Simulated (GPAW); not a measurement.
# 1T-BiTeBr monolayer: work function by functional and basis, part 2 of 2

Aim: the work function of both faces of 1T-BiTeBr monolayer, and its spread over functionals and bases. Where a layer proves gapped, the work function hangs on where the smearing puts the Fermi level, and the band edges take its place.

GPAW 26.7.0; GPAW, PAW setups; layer in a repeated cell with vacuum, relaxation of atoms and in-plane cell (the session's first sound run).

So far, upper work function (eV): step 3 (the slab's potential, PBE, GPAW) 4.94; step 5 (OptPBE vdW: xc = "optPBE-vdW", GPAW, PAW setups, GPAW) 5.12; step 6 (self-consistent run: xc = "LDA") 5.23; step 7 (self-consistent run: xc = "revPBE") 4.83; step 8 (self-consistent run: xc = "vdW-DF2", GPAW, PAW setups, GPAW) 5.26.

### Step 9. Real-space grid: mode = "fd"

Level of this step: GPAW, PAW setups; slab in vacuum (GPAW).

A real-space grid is a second complete basis, so it checks the plane-wave result.

Contents of run.py:

```python
import json
import numpy as np
from ase import Atoms
from gpaw import GPAW

slab = Atoms(
    ['Br', 'Bi', 'Te'],
    positions=[
        [2.17039, 1.25307, 9.00000],
        [0.00000, 0.00000, 10.81917],
        [0.00000, 2.50616, 12.56767]],
    cell=[[4.34079, 0.0, 0.0], [-2.17039, 3.75923, 0.0], [0.0, 0.0, 21.5677]],
    pbc=[True, True, False])

slab.calc = GPAW(mode='fd', h=0.18, xc='PBE', kpts={'size': (9, 9, 1), 'gamma': True},
                 occupations={'name': 'fermi-dirac', 'width': 0.05}, nbands='160%',
                 convergence={'density': 1e-05}, maxiter=200,
                 poissonsolver={'dipolelayer': 'xy'},
                 symmetry={'tolerance': 1e-3}, txt='slab.txt')
result = {}
energy = slab.get_potential_energy()
fermi = slab.calc.get_fermi_level()
v = slab.calc.get_electrostatic_potential().mean((0, 1)) - fermi
n = slab.calc.get_pseudo_density().mean((0, 1))
L = slab.cell[2, 2]
z = np.arange(len(v)) * L / len(v)
low, high = slab.positions[:, 2].min(), slab.positions[:, 2].max()
below, above = np.interp([low - 6.8, high + 6.8], z, v)
slopes = [np.interp(x, z, np.gradient(v, z)) for x in (low - 6.8, high + 6.8)]
eps = np.array([[slab.calc.get_eigenvalues(k, s) for k in range(len(slab.calc.get_ibz_k_points()))]
                for s in range(slab.calc.get_number_of_spins())]) - fermi
top, bottom = eps[eps < 0].max(), eps[eps > 0].min()
dipole = slab.get_dipole_moment()[2]
print(f'energy {energy:.4f} eV, Fermi level {fermi:.4f} eV, dipole {dipole:.5f} e A')
print(f'potential 6.8 A off the faces, from the Fermi level: lower {below:.4f} eV, upper {above:.4f} eV')
print(f'slope of the potential there: lower {slopes[0]:.5f}, upper {slopes[1]:.5f} eV/A')
print(f'nearest levels on the mesh: {top:.4f} and {bottom:.4f} eV')
print('magnetic moment', round(slab.get_magnetic_moment(), 3))
result.update(energy=energy, fermi=fermi, dipole=dipole, below=below, above=above, slopes=slopes, edges=[top, bottom],
              z=z.tolist(), v=v.tolist(), n=n.tolist(), positions=slab.positions.tolist(),
              forces=slab.get_forces(apply_constraint=False).tolist(), moments=slab.get_magnetic_moments().tolist())
json.dump(result, open('result.json', 'w'))
```

On the command line:

```bash
> OMP_NUM_THREADS=1 OPENBLAS_NUM_THREADS=1 python run.py
```

Output:

```text
energy -10.9856 eV, Fermi level -5.3294 eV, dipole 0.07047 e A
potential 6.8 A off the faces, from the Fermi level: lower 5.7196 eV, upper 4.9392 eV
slope of the potential there: lower -0.00000, upper -0.00000 eV/A
nearest levels on the mesh: -0.8539 and 0.7416 eV
magnetic moment 0.0
```

It took 67 s on 1 thread of AMD EPYC 9R14 (Zen 4), shared host; peak memory 0.55 GiB.

Numbers from this step:

```
dipole along the normal                    : 0.07047 e·Å
levels nearest the Fermi level on the mesh : -0.8539, 0.7416 eV from the Fermi level
upper work function                        : 4.939 eV
lower work function                        : 5.720 eV
upper ionisation energy                    : 5.793 eV
```

The highest filled level lies 0.854 eV under the Fermi level, so the ionisation energy from the upper face is 4.939 + 0.854 = 5.793 eV, against 5.793 eV in the base run.

### Step 10. Atomic orbitals: mode = "lcao"

Atom-centred orbitals end a few angstrom from the surface, which tests how much the density's tail matters.

Changes to run.py since step 9:

```diff
@@ -14,4 +14,4 @@
 
-slab.calc = GPAW(mode='fd', h=0.18, xc='PBE', kpts={'size': (9, 9, 1), 'gamma': True},
-                 occupations={'name': 'fermi-dirac', 'width': 0.05}, nbands='160%',
+slab.calc = GPAW(mode='lcao', basis='dzp', h=0.18, xc='PBE', kpts={'size': (9, 9, 1), 'gamma': True},
+                 occupations={'name': 'fermi-dirac', 'width': 0.05}, nbands='120%',
                  convergence={'density': 1e-05}, maxiter=200,
```

Output:

```text
energy -9.3617 eV, Fermi level -5.1178 eV, dipole 0.06170 e A
potential 6.8 A off the faces, from the Fermi level: lower 5.4594 eV, upper 4.7761 eV
slope of the potential there: lower -0.00000, upper -0.00000 eV/A
nearest levels on the mesh: -0.8878 and 0.7723 eV
magnetic moment 0.0
```

Elapsed: 17 s, on 1 thread; peak memory 0.3 GiB.

Numbers from this step:

```
dipole along the normal                    : 0.06170 e·Å
levels nearest the Fermi level on the mesh : -0.8878, 0.7723 eV from the Fermi level
upper work function                        : 4.776 eV
lower work function                        : 5.459 eV
upper ionisation energy                    : 5.664 eV
```

Table of electrostatic potential energy of an electron (without an applied field's), less the Fermi level, planar mean by z:

z (Å), electrostatic potential energy of an electron (without an applied field's), less the Fermi level, planar mean (eV) and a bar from the least value:
```
      0.0        5.1 #############################
      0.5        5.5 ##############################
      1.0        5.5 ##############################
      1.5        5.5 ##############################
      2.0        5.5 ##############################
      2.5        5.5 ##############################
      3.0        5.5 ##############################
      3.5        5.5 ##############################
      4.0        5.5 ##############################
      4.5        5.5 ##############################
      5.0        5.5 ##############################
      5.5        5.5 ##############################
      6.0        5.5 ##############################
      6.5        5.5 ##############################
      7.0        5.4 ##############################
      7.5        5.3 ##############################
      8.0        4.2 ############################
      8.5       -0.8 ###################
      9.0       -7.9 ########
      9.5       -2.7 ################
     10.0       -1.8 ##################
     10.5       -9.7 #####
     11.0      -12.3 
     11.5       -4.7 #############
     12.0       -5.5 ############
     12.5      -12.5 
     13.0       -5.9 ###########
     13.5        1.7 ########################
     14.0        4.1 ############################
     14.5        4.7 #############################
     15.0        4.8 #############################
     15.5        4.8 #############################
     16.0        4.8 #############################
     16.5        4.8 #############################
     17.0        4.8 #############################
     17.5        4.8 #############################
     18.0        4.8 #############################
     18.5        4.8 #############################
     19.0        4.8 #############################
     19.5        4.8 #############################
     20.0        4.8 #############################
     20.5        4.8 #############################
     21.0        4.8 #############################
```

The highest filled level lies 0.888 eV under the Fermi level, so the ionisation energy from the upper face is 4.776 + 0.888 = 5.664 eV, against 5.793 eV in the base run.

### Step 11. The ladder

Times are for 1 thread of AMD EPYC 9R14 (Zen 4), shared host. Results by setting:

| no. | run | upper ionisation energy (eV) | time | memory (GiB) |
| --- | --- | --- | --- | --- |
| 1 | pw | 5.793 | 21 s | 0.24 |
| 2 | RPBE | 5.712 | 21 s | 0.24 |
| 3 | optPBE vdW | 5.986 | 31 s | 0.47 |
| 4 | LDA | 6.022 | 20 s | 0.23 |
| 5 | revPBE | 5.710 | 21 s | 0.24 |
| 6 | vdW DF2 | 6.105 | 30 s | 0.47 |
| 7 | fd | 5.793 | 67 s | 0.55 |
| 8 | lcao | 5.664 | 17 s | 0.3 |

### Step 12. Side by side

Results and costs are gathered.

This step: comparison of work functions, dipole and cost (GPAW 26.7.0).

Ladder, by row:

| step | code | work function, upper (eV) | work function, lower (eV) | dipole (e Å) | wall time (s) | peak memory (GiB) | threads |
| --- | --- | --- | --- | --- | --- | --- | --- |
| pw | GPAW | 4.938 | 5.719 | 0.0702 | 20.65 | 0.24 | 1 |
| RPBE | GPAW | 4.821 | 5.605 | 0.07047 | 20.72 | 0.24 | 1 |
| optPBE-vdW | GPAW | 5.121 | 5.903 | 0.07025 | 31.39 | 0.47 | 1 |
| LDA | GPAW | 5.227 | 6.02 | 0.07135 | 20.01 | 0.23 | 1 |
| revPBE | GPAW | 4.826 | 5.606 | 0.07007 | 20.95 | 0.24 | 1 |
| vdW-DF2 | GPAW | 5.262 | 6.051 | 0.07088 | 30.2 | 0.47 | 1 |
| fd | GPAW | 4.939 | 5.72 | 0.07047 | 66.8 | 0.55 | 1 |
| lcao | GPAW | 4.776 | 5.459 | 0.0617 | 16.87 | 0.3 | 1 |

### Step 13. Outcome

```yaml
work_function_upper_and_lower_face_fermi_level_placed_in_the_gap_by_the_smearing: 4.938 and 5.719 eV
ionisation_energy_from_the_upper_face_highest_filled_level_on_the_mesh: 5.79 eV
electron_affinity_from_the_upper_face_lowest_empty_kohn_sham_level_on_the_mesh: 4.20 eV
dipole_along_the_normal: 0.0702 e Å
```

**Reading.** With plane waves and PBE the ionisation energy from the upper face is 5.79 eV and the Kohn-Sham electron affinity 4.20 eV. The two faces differ by 0.78 eV, the step that the slab's dipole makes (e p/(ε0 A) gives 0.78 eV), so the dipole layer is needed. The levels nearest the Fermi level on the mesh lie 1.60 eV apart, so the slab is gapped there: the smearing puts the Fermi level inside the gap, and from either face the ionisation energy is the work function plus 0.85 eV. Both are Kohn-Sham levels on the mesh, and semilocal gaps are too small, so the affinity tends to come out too large and the ionisation energy too small. Work functions of a gapped slab move with the place of the Fermi level in the gap; over the runs without a planted fault the highest filled level on the mesh lies 5.66 (lcao) to 6.10 eV (vdW-DF2) under the upper vacuum level. With elements this heavy, spin-orbit coupling can move band edges by tenths of an eV. The relaxation of atoms and cell ran in a fully periodic cell without the dipole layer, so the atoms of this polar layer felt a small spurious field. The layer's cell and atoms come from the relaxation; spin-orbit coupling and temperature are left out.

[Logs are printed without paths, hosts, clocks, repeated set-up lines and the standing remarks that a program may print on its own settings, such as how far it seeks lower states.]

[Hosts, paths, dates, database ids (printed as entryN), source tags and the programs' standing remarks are cut or masked in the printed files.]
